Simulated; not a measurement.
# Σ7 (111) twist boundary in Li (204 atoms): cheaper and dearer calculations compared

Aim: see how far forces, energy and pressure of Σ7 (111) twist boundary in Li (204 atoms) move when the settings change, and what each change costs. A setting counts as converged where the r.m.s. difference of forces stays under 1 % of the r.m.s. force.

Calculated with an electronic-structure code; Kohn-Sham DFT, PBE, PAW (set soft_2), plane waves.

## 1. Starting point

The cell holds 204 atoms: 204 Li. Cell: a = 13.133 Å, b = 13.133 Å, c = 30.597 Å, α = 90.0°, β = 90.0°, γ = 120.0°. It derives from Li (bcc). Bcc Li (a = 3.51 Å); two grains turned against each other by 38.21 deg about [111]; 1 x 1 coincidence cells, 5 lattice periods a grain, two boundaries a cell, upper grain shifted by [0, 0] of the boundary cell and opened by 0.1 Å, one atom of each pair nearer than 2.28 Å removed; not relaxed, displaced by a Gaussian of 0.02 Å. Regions: lower grain, 105 atoms (105 Li); upper grain, 99 atoms (99 Li).

Limits known from the start: The host structure and its lattice constant were typed by rule, without a check against the phase diagram.

## 2. Plane-wave single point

This run is the reference for what follows, at a cutoff of 420 eV.

The input, input.yaml:

```yaml
crystal:
  lattice:
    - [13.13322, 0.0, 0.0]
    - [-6.56661, 11.3737, 0.0]
    - [0.0, 0.0, 30.59749]
  atoms:
    - { symbol: Li, position: [0.85728, 0.56931, 0.99933] }
    - { symbol: Li, position: [0.71499, 0.14336, 0.99996] }
    - { symbol: Li, position: [0.9047, 0.3822, 0.0334] }
    - { symbol: Li, position: [0.95306, 0.18775, 0.06602] }
    - { symbol: Li, position: [0.57205, 0.71281, 0.99984] }
    - { symbol: Li, position: [0.76116, 0.95598, 0.03289] }
    - { symbol: Li, position: [0.42742, 0.28273, 0.00149] }
    - { symbol: Li, position: [0.61979, 0.52381, 0.03302] }
    - { symbol: Li, position: [0.80971, 0.76045, 0.06655] }
    - { symbol: Li, position: [0.47811, 0.09691, 0.03333] }
    - { symbol: Li, position: [0.66651, 0.3353, 0.06621] }
    - { symbol: Li, position: [0.85707, 0.57213, 0.10025] }
    - { symbol: Li, position: [0.71421, 0.14241, 0.10001] }
    - { symbol: Li, position: [0.90388, 0.3788, 0.13273] }
    - { symbol: Li, position: [0.95413, 0.19229, 0.1649] }
    - { symbol: Li, position: [0.28184, 0.85461, 0.00164] }
    - { symbol: Li, position: [0.14272, 0.42726, 0.99931] }
    - { symbol: Li, position: [0.3357, 0.66918, 0.034] }
    - { symbol: Li, position: [0.52204, 0.90414, 0.06665] }
    - { symbol: Li, position: [0.99929, 0.00012, 0.99983] }
    - { symbol: Li, position: [0.18916, 0.23627, 0.03351] }
    - { symbol: Li, position: [0.38272, 0.47799, 0.06644] }
    - { symbol: Li, position: [0.57494, 0.71622, 0.10011] }
    - { symbol: Li, position: [0.76372, 0.95244, 0.13325] }
    - { symbol: Li, position: [0.23732, 0.05012, 0.06596] }
    - { symbol: Li, position: [0.43249, 0.28715, 0.09943] }
    - { symbol: Li, position: [0.61762, 0.52324, 0.1328] }
    - { symbol: Li, position: [0.81062, 0.76483, 0.16515] }
    - { symbol: Li, position: [0.47824, 0.09529, 0.1332] }
    - { symbol: Li, position: [0.66531, 0.33424, 0.16543] }
    - { symbol: Li, position: [0.85833, 0.57166, 0.19911] }
    - { symbol: Li, position: [0.71252, 0.14178, 0.199] }
    [... 166 atom lines left out ...]
    - { symbol: Li, position: [0.618, 0.0943, 0.93002] }
    - { symbol: Li, position: [0.66689, 0.33069, 0.96384] }
    - { symbol: Li, position: [0.80802, 0.04434, 0.96368] }
    - { symbol: Li, position: [0.00054, 0.99988, 0.89769] }
    - { symbol: Li, position: [0.05082, 0.23968, 0.93026] }
    - { symbol: Li, position: [0.23876, 0.18981, 0.96261] }
kpoints:
  mp_grid: { grid: [2, 2, 1] }
hamiltonian:
  xc: pbe
scf:
  occupations: { method: cold, width: 0.15 }
output:
  forces: true
  stress: true
  populations: true
  dos:
    method: { smearing: { sigma: 0.08 } }
    de: 0.1
    projected: { site_lists: { Li: [Li] } }
  eigenvalues: true
  write_density: true
  write_potential: true
  volumetric_format: npy
  elf: true
```

The run is started by

```console
> dft run input.yaml --threads 8 --pin off --max-ram 15872MiB --backend cpu --events-out ev --progress --plain --runs-dir out
```

Numbers of over 12 decimals in the logs are rounded to 6 here.

The log of the run:

```text
Engine: dft, aarch64-unknown-linux-gnu
Pseudopotentials: kind: paw
Pseudopotential: Li, paw, valence charge 3, recommended cutoff 420 eV (normal), Li.paw
Functional definition: PBE
  parameter kappa = 0.804
  parameter beta = 0.066725
  exchange = pbe_x(kappa = kappa, mu = beta*pi^2/3)
  correlation = pbe_c(beta = beta)
Crystal: 204 atoms, lattice volume = 4570.448 Å³
Basis set: ecut = 420 eV, 89245 PW (Γ), exchange–correlation on 180×180×432 points (8 copies of the dense FFT grid, shifted against one another)
Bands: 510, of which v1, the nominal top of the filled ones, is band 306 counted from 1 (305 counted from 0)
Symmetry: 1 space group operations
Space group: P1 (ITA 1), of the structure as read, at distance tolerance 1.7e-4 Å
k-points: 4
Non-local potential: Li, projectors of the file, l = 0: 3, l = 1: 2, l = 2: 1
PAW form: soft (Blöchl's): semilocal exchange-correlation on the pseudo side does not see the compensation charge
PAW one-centre angular grid: Li, 110 points (default); XC on 64 Gauss nodes
Initial density: superposition of atomic densities (neutral atoms: chi_scale 0, normalization atom), corrected by the library's trained network
Initial wavefunctions: pseudopotential atomic-orbital guess
Functional: x = pbe(κ = 0.804, μ = 0.219515), c = pbe(β = 0.066725)
SCF iter   1: F=—  HF=-41746.083841 eV  |F-HF|=—  |Δ(HF+E_count)|=         —  Δρ=7.73e-4  dr2=7.17e-1  ethr=1.77e-3  ⟨swp⟩=10.8  Hψ=13085  notcnv=0  defer=44
preconditioner: auto → Kerker (q_TF=auto, 1.951 Å⁻¹)  [metal: Δε(μ)=0.024 eV  Ē_g=3.702 eV  σ=0.150 eV  W_gap=0.11  n_scr=564 (ndim 8)  ℏωp=7.8 eV  f_vac=0.000  D(μ)=115.23/eV (n_scr^D=758)]
SCF iter   2: F=—  HF=-41746.101246 eV  |F-HF|=—  |Δ(HF+E_count)|=   1.74e-2  S|Δr|=    0.00e0  Δρ=4.66e-4  dr2=1.62e-1  ethr=1.17e-4  ⟨swp⟩=1.0  Hψ=2348  notcnv=0  defer=44
SCF iter   3: F=—  HF=-41746.093126 eV  |F-HF|=—  |Δ(HF+E_count)|=   8.12e-3  S|Δr|=    0.00e0  Δρ=1.37e-4  dr2=6.06e-3  ethr=2.64e-5  ⟨swp⟩=1.8  Hψ=1435  notcnv=0  defer=44
SCF iter   4: F=—  HF=-41746.092786 eV  |F-HF|=—  |Δ(HF+E_count)|=   3.39e-4  S|Δr|=    0.00e0  Δρ=6.42e-5  dr2=9.87e-4  ethr=9.90e-7  ⟨swp⟩=1.2  Hψ=1430  notcnv=0  defer=44
SCF iter   5: F=—  HF=-41746.092679 eV  |F-HF|=—  |Δ(HF+E_count)|=   1.07e-4  S|Δr|=    0.00e0  Δρ=1.55e-5  dr2=6.34e-5  ethr=1.61e-7  ⟨swp⟩=2.0  Hψ=1694  notcnv=0  defer=44
SCF iter   6: F=—  HF=-41746.093025 eV  |F-HF|=—  |Δ(HF+E_count)|=   3.46e-4  S|Δr|=    0.00e0  Δρ=4.47e-6  dr2=5.34e-6  ethr=1.04e-8  ⟨swp⟩=2.0  Hψ=1856  notcnv=0  defer=44
SCF iter   7: F=—  HF=-41746.093025 eV  |F-HF|=—  |Δ(HF+E_count)|=   5.06e-7  S|Δr|=    0.00e0  Δρ=1.13e-6  dr2=5.36e-7  ethr=8.73e-10  ⟨swp⟩=1.8  Hψ=1872  notcnv=0  defer=46
SCF iter   8: F=-41746.093025 eV  HF=-41746.093025 eV  |F-HF|=2.88e-8  |Δ(HF+E_count)|=   2.93e-8  S|Δr|=    0.00e0  Δρ=3.82e-7  dr2=4.43e-8  ethr=1.63e-11  ⟨swp⟩=15.8  Hψ=12663  notcnv=0
SCF 1 converged in 8 iterations: F = -41746.093025 eV  dr2 = 4.43e-8
  greatest PAW one-centre occupation: 1.000 electrons in one spin orbital (limit 2), on the Li atom at site 1 (counted from 0), in its partial waves of l = 0
SCF converged after 8 iterations
Stability not checked: this state was not tested for a lower state beside it, because cold or Methfessel-Paxton smearing, or corrected tetrahedra, fill the levels in a way that the test cannot read (fill_not_monotonic; see scf.lower_state_search)
Free energy (F): -41746.093025 eV
Harris-Foulkes:  -41746.093025 eV  (|F-HF|=2.88e-8)
Internal energy: -41745.958325 eV  (E = F + TS)
E sigma→0 (E₀):  -41746.048125 eV
Entropy (-TS):   -0.134699 eV (-0.660 meV/atom)
Fermi energy:    0.693676 eV
Step filling:    the computed levels leave a gap of 0.0023 eV = 0.0 smearing widths at the electron count; against every level under it full and every level over it empty, smearing changes F+E_penalty+E_count by +0.747 meV and its σ→0 estimate by +45.647 meV
--- Per-component energies (eV) ---
  E_band       = -18891.201063
  E_kinetic    = 4272.733928
  E_local      = -28173.230676  (includes V_loc(G=0)·N_el)
  E_nonlocal   = -6787.249865
  E_hartree    = 8489.922442
  E_xc         = -2025.346609
  E_vxc        = -2606.284730  (∫ρ·V_xc dr)
  E_paw        = -4284.382072  (= ΣΔE_a)
  E_vpaw       = -2577.020598  (= ΣTr[D̂ρ^β])
  E_aug_tail   = 0.002848  (compensation charges beyond the density's cutoff)
  E_ewald      = -13238.408321
  E_smearing   = -0.134699  (= −TS)
  E_closure    = -0.000000  (closes the sum)
  Σ components = -41746.093025   (vs F -41746.093025, Δ=0.00e0)
--- Forces (eV/Å), atoms counted from 1 ---
  atom   1  Li    -0.40083910    -0.26820155     0.97147485
  atom   2  Li    -0.09187808     0.48502702     0.82351984
  atom   3  Li    -0.03722598    -0.09849299    -0.10541331
  atom   4  Li    -0.03751386     0.02019460    -0.15914113
  atom   5  Li    -0.08418807     0.01312649    -0.15685667
  atom   6  Li     0.00310676    -0.44445508     0.70885631
  atom   7  Li     0.43959650    -0.12709541     0.80563717
  atom   8  Li     0.08314642    -0.03019157    -0.10676278
  atom   9  Li     0.02927702     0.05176692    -0.19731468
  atom  10  Li    -0.02742166     0.03791853    -0.09932505
  atom  11  Li     0.04052758    -0.01436132    -0.05416891
  atom  12  Li     0.01413064    -0.00477904    -0.04224973
  atom  13  Li     0.00794127    -0.01224590    -0.04920283
  atom  14  Li    -0.01095287     0.04372662    -0.01731053
[...]
atom 203  Li    -0.06907202    -0.13762227     0.08166094
  atom 204  Li    -0.18098427    -0.41312862    -0.77166097
  max |Σ_I F_I| component: 2.88e-6 eV/Å
--- Stress (GPa, compression-positive) ---
       -0.697999      -0.001320       0.001215
       -0.001320      -0.692028       0.003965
        0.001215       0.003965      -0.844516
  P = ⅓ Tr σ = -0.7448 GPa (-7.448 kbar)
--- Band table (eV) ---
  k-point 0: bands = ["-46.5018", "-46.4943", "-46.4868", "-46.4785", [... 494 levels ...], "4.9557", "4.9634", "4.9772", "5.1153", "5.1300", "5.1307", "5.1373", "5.1463", "5.1531", "5.2279", "5.2407", "5.2645"]
[...]
--- Löwdin populations: 204 sites ---
  site symbol       q [e]
     0     Li      2.9232
     1     Li      2.9272
     2     Li      2.8923
[...]
203     Li      2.9243
  spilling = 0.028335 (of n_electrons = 612.000000)
```

Elapsed: 6 min, on 8 threads of Arm Neoverse V1, shared host; peak memory 14 GiB; 47 min of CPU time.

Reading the cycles: dr2 is the Hartree energy of the density residual (eV), the measure of convergence; HF is the Harris–Foulkes estimate of the energy, which meets the free energy F at convergence.

The program notes that it cut back its work space to fit the memory limit.

Read from the output:

| Item | Value |
| --- | --- |
| free energy | -41746.0930 eV |
| free energy per atom | -204.6377 eV/atom |
| SCF cycles | 8 |
| pressure | -0.7448 GPa |
| r.m.s. force component | 0.1782 eV/Å |
| longest force | 1.085 eV/Å |
| Fermi energy | 0.6937 eV |
| levels partly filled by over 2 per cent | 60 |
| spilling of the projection | 0.02833 |

The r.m.s. force component of 0.18 eV/Å and the pressure of -0.74 GPa set the scale for the differences below.

## 3. Support functions medium

The cell is solved in localised support functions. The level medium gives here a grid of 54×54×120 points and a radius of 4.18 Å.

This step: Kohn-Sham DFT, PBE, PAW (set soft_2), localised support functions (medium).

input.yaml, the sections that differ from step 2:

```yaml
scf:
  occupations: { method: cold, width: 0.15 }
  eigensolver: { kind: { support_functions: { accuracy: medium } } }
  mixing: { beta: 0.2 }
  max_iter: 150
output:
  forces: true
  stress: true
  eigenvalues: true
# crystal, kpoints, hamiltonian: as in step 2
```

The log of the run:

```text
Warning: scf.eigensolver.kind.support_functions: disabling space-group detection — the functions' gradient is summed over unrotated k-points, so no spatial operation reduces the k-mesh or symmetrises the density; time reversal is kept, so that k and −k are solved as one point where they differ and the mesh holds both, and exact exchange and, on two spinor components, a DFT+U term hold to it where the run has them: [...]
settings of this run that can trade accuracy for cost: scf.eigensolver.kind.support_functions [...]
[...]
Crystal: 204 atoms, lattice volume = 4570.448 Å³
Basis set: ecut = 420 eV, 89245 PW (Γ), exchange–correlation on 180×180×432 points (8 copies of the dense FFT grid, shifted against one another)
Bands: 368, of which v1, the nominal top of the filled ones, is band 306 counted from 1 (305 counted from 0)
Symmetry: 1 space group operations
k-points: 4
[...]
Eigensolver: Support functions (medium, 54×54×120 points, laid for a spacing of at most 0.257060 Å, radius 4.182522 Å, up to 4.216419 Å in less dense regions, 1 species' potentials softened for the grid, 1 wholly corrected for its errors in the mean over positions, 1 with the egg-box correction, energy correction by stochastic trace)
[...]
SCF iter   1: F=—  HF=-41734.910442 eV  |F-HF|=—  |Δ(HF+E_count)|=         —  Δρ=6.97e-3  dr2=4.01e1  ethr=1.00e-1
[...]
SCF iter  11: F=—  HF=-41746.111372 eV  |F-HF|=—  |Δ(HF+E_count)|=   8.14e-4  S|Δr|=    0.00e0  Δρ=1.30e-5  dr2=4.38e-5  ethr=9.29e-9  κ⁻¹=5.5e-7(r=7)
SCF iter  12: F=-41746.112004 eV  HF=-41746.112007 eV  |F-HF|=2.48e-6  |Δ(HF+E_count)|=   6.34e-4  S|Δr|=    0.00e0  Δρ=4.21e-6  dr2=3.16e-6  ethr=7.15e-9
SCF 1 converged in 12 iterations: F = -41746.120996 eV  dr2 = 3.16e-6
[...]
SCF converged after 12 iterations
[...]
Free energy (F): -41746.120996 eV
[...]
Internal energy: -41745.986906 eV  (E = F + TS)
E sigma→0 (E₀):  -41746.076300 eV
Entropy (-TS):   -0.134090 eV (-0.657 meV/atom)
Fermi energy:    0.693268 eV
[...]
Σ components = -41746.120996   (vs F -41746.120996, Δ=0.00e0)
--- Forces (eV/Å), atoms counted from 1 ---
  atom   1  Li    -0.40104703    -0.26809157     0.97303928
  atom   2  Li    -0.09149238     0.48508973     0.82288827
  atom   3  Li    -0.03737111    -0.09834294    -0.10510058
  atom   4  Li    -0.03754670     0.01995584    -0.15730864
[...]
atom 204  Li    -0.18086995    -0.41312083    -0.77181456
  max |Σ_I F_I| component: 4.88e-1 eV/Å
--- Stress (GPa, compression-positive) ---
       -0.702868      -0.000985       0.001230
       -0.000985      -0.696507       0.003934
        0.001230       0.003934      -0.833313
  P = ⅓ Tr σ = -0.7442 GPa (-7.442 kbar)
--- Band table (eV) ---
[...]
```

Elapsed: 5.5 min, on 8 threads; peak memory 5.5 GiB; 42 min of CPU time.

The program notes that the band table was not solved further than the SCF left it, the forces don't sum to zero within tolerance and it switched symmetry off.

Keys that differ from the reference: support_functions.accuracy = "medium", scf.max_iter = 150 and scf.mixing.beta = 0.2.

Forces differ from the reference by 1.6 meV/Å r.m.s., 0.91 % of their size, within a tolerance of 1 %; the energy by -0.14 meV/atom.

## 4. Dispersion D3(BJ)+ATM

Semilocal functionals miss long-range dispersion, so a term for it is added. Such a term doesn't depend on the density, so the levels stay.

This step: Kohn-Sham DFT, PBE+D3(BJ) with three-body term, PAW (set soft_2), plane waves.

input.yaml, the sections that differ from step 3:

```yaml
hamiltonian:
  xc: pbe
  dispersion: d3bjatm
scf:
  occupations: { method: cold, width: 0.15 }
output:
  forces: true
  stress: true
  populations: true
  dos:
    method: { smearing: { sigma: 0.15 } }
    de: 0.1
    projected: { site_lists: { Li: [Li] } }
  eigenvalues: true
# crystal, kpoints: as in step 3
```

The log of the run:

```text
[...]
Crystal: 204 atoms, lattice volume = 4570.448 Å³
Basis set: ecut = 420 eV, 89245 PW (Γ), exchange–correlation on 180×180×432 points (8 copies of the dense FFT grid, shifted against one another)
Bands: 510, of which v1, the nominal top of the filled ones, is band 306 counted from 1 (305 counted from 0)
Symmetry: 1 space group operations
[...]
k-points: 4
[...]
SCF iter   1: F=—  HF=-41776.220906 eV  |F-HF|=—  |Δ(HF+E_count)|=         —  Δρ=7.73e-4  dr2=7.17e-1  ethr=1.77e-3  ⟨swp⟩=10.8  Hψ=13085  notcnv=0  defer=44
[...]
SCF iter   7: F=—  HF=-41776.230089 eV  |F-HF|=—  |Δ(HF+E_count)|=   5.06e-7  S|Δr|=    0.00e0  Δρ=1.13e-6  dr2=5.36e-7  ethr=8.73e-10  ⟨swp⟩=1.8  Hψ=1872  notcnv=0  defer=46
SCF iter   8: F=-41776.230089 eV  HF=-41776.230089 eV  |F-HF|=2.88e-8  |Δ(HF+E_count)|=   2.92e-8  S|Δr|=    0.00e0  Δρ=3.82e-7  dr2=4.43e-8  ethr=1.63e-11  ⟨swp⟩=12.8  Hψ=9627  notcnv=0
SCF 1 converged in 8 iterations: F = -41776.230089 eV  dr2 = 4.43e-8
[...]
SCF converged after 8 iterations
[...]
Free energy (F): -41776.230089 eV
[...]
Internal energy: -41776.095390 eV  (E = F + TS)
E sigma→0 (E₀):  -41776.185190 eV
Entropy (-TS):   -0.134699 eV (-0.660 meV/atom)
Fermi energy:    0.693676 eV
[...]
Σ components = -41776.230089   (vs F -41776.230089, Δ=0.00e0)
--- Forces (eV/Å), atoms counted from 1 ---
  atom   1  Li    -0.40403353    -0.26754058     0.97086821
  atom   2  Li    -0.08940830     0.48795175     0.82303303
  atom   3  Li    -0.03949711    -0.10345298    -0.10576430
  atom   4  Li    -0.03647163     0.01821085    -0.15761529
[...]
atom 204  Li    -0.18109709    -0.41812181    -0.76865833
  max |Σ_I F_I| component: 2.79e-6 eV/Å
--- Stress (GPa, compression-positive) ---
       -1.698711      -0.001313       0.001190
       -0.001313      -1.692704       0.004076
        0.001190       0.004076      -1.846767
  P = ⅓ Tr σ = -1.7461 GPa (-17.461 kbar)
--- Band table (eV) ---
[...]
--- Löwdin populations: 204 sites ---
  site symbol       q [e]
     0     Li      2.9232
     1     Li      2.9272
     2     Li      2.8923
[...]
203     Li      2.9243
  spilling = 0.028335 (of n_electrons = 612.000000)
```

Elapsed: 5.9 min, on 8 threads; peak memory 14 GiB; 46 min of CPU time.

Forces differ from the reference by 2.5 meV/Å r.m.s., 1.4 % of their size; the pressure by -1.0 GPa.

## 5. Γ point alone

Γ alone is the cheapest sampling; it is sound only if the cell is large enough.

This step: Kohn-Sham DFT, PBE, PAW (set soft_2), plane waves.

Changes to input.yaml since step 4:

```diff
@@ -8,6 +8,5 @@
 kpoints:
-  mp_grid: { grid: [2, 2, 1] }
+  mp_grid: { grid: [1, 1, 1] }
 hamiltonian:
   xc: pbe
-  dispersion: d3bjatm
 scf:
```

The log of the run:

```text
[...]
Crystal: 204 atoms, lattice volume = 4570.448 Å³
Basis set: ecut = 420 eV, 89245 PW (Γ), exchange–correlation on 180×180×432 points (8 copies of the dense FFT grid, shifted against one another)
Bands: 510, of which v1, the nominal top of the filled ones, is band 306 counted from 1 (305 counted from 0)
Symmetry: 1 space group operations
[...]
k-points: 1
[...]
SCF iter   1: F=—  HF=-41740.354199 eV  |F-HF|=—  |Δ(HF+E_count)|=         —  Δρ=9.57e-4  dr2=4.17e-1  ethr=1.77e-3  ⟨swp⟩=12.0  Hψ=3421  notcnv=0  defer=3
[...]
SCF iter   9: F=-41740.362294 eV  HF=-41740.362294 eV  |F-HF|=9.41e-9  |Δ(HF+E_count)|=   1.35e-8  S|Δr|=    0.00e0  Δρ=3.02e-7  dr2=1.88e-8  ethr=1.63e-11  ⟨swp⟩=14.0  Hψ=2390  notcnv=0
SCF 1 converged in 9 iterations: F = -41740.362294 eV  dr2 = 1.88e-8
[...]
SCF converged after 9 iterations
[...]
Free energy (F): -41740.362294 eV
[...]
Internal energy: -41740.065932 eV  (E = F + TS)
E sigma→0 (E₀):  -41740.263507 eV
Entropy (-TS):   -0.296362 eV (-1.453 meV/atom)
Fermi energy:    0.723803 eV
[...]
--- Forces (eV/Å), atoms counted from 1 ---
  atom   1  Li    -0.38513055    -0.27978392     0.96740368
  atom   2  Li    -0.11014113     0.47779174     0.82149908
  atom   3  Li    -0.01821958    -0.08864164    -0.10222156
  atom   4  Li    -0.02760288     0.03869172    -0.15227555
  atom   5  Li    -0.07981868     0.00466389    -0.15210808
  atom   6  Li    -0.01017580    -0.43892813     0.70988374
  atom   7  Li     0.44399903    -0.11141751     0.80815658
  atom   8  Li     0.06575495    -0.01769039    -0.10152007
  atom   9  Li     0.01145501     0.05148089    -0.19020735
  atom  10  Li    -0.03028918     0.01795758    -0.09523510
  atom  11  Li     0.03788636    -0.01384998    -0.04113569
  atom  12  Li     0.01354907    -0.00491470    -0.02901977
  atom  13  Li     0.00729623    -0.01369213    -0.03378217
  atom  14  Li    -0.01015714     0.04542188    -0.00151961
[...]
atom 203  Li    -0.07341202    -0.13125057     0.08017142
  atom 204  Li    -0.19656476    -0.40167489    -0.76535515
  max |Σ_I F_I| component: 9.42e-6 eV/Å
--- Stress (GPa, compression-positive) ---
       -0.200797      -0.001640       0.001261
       -0.001640      -0.196872       0.001782
        0.001261       0.001782      -1.612519
  P = ⅓ Tr σ = -0.6701 GPa (-6.701 kbar)
--- Band table (eV) ---
[...]
--- Löwdin populations: 204 sites ---
  site symbol       q [e]
     0     Li      2.9157
     1     Li      2.9197
     2     Li      2.8897
[...]
203     Li      2.9182
  spilling = 0.030663 (of n_electrons = 612.000000)
```

Elapsed: 58 s, on 8 threads; peak memory 5.5 GiB; 7.5 min of CPU time.

Forces differ from the reference by 14 meV/Å r.m.s., 7.8 % of their size, far over a tolerance of 1 %; the energy by +28 meV/atom and the pressure by +0.075 GPa. The setting is coarser than the default on purpose.

[end of part 1 of 2]

[Logs are printed without paths, hosts, clocks, repeated set-up lines and the standing remarks that a program may print on its own settings, such as how far it seeks lower states.]

[Hosts, paths, dates, database ids (printed as entryN), source tags and the programs' standing remarks are cut or masked in the printed files.]
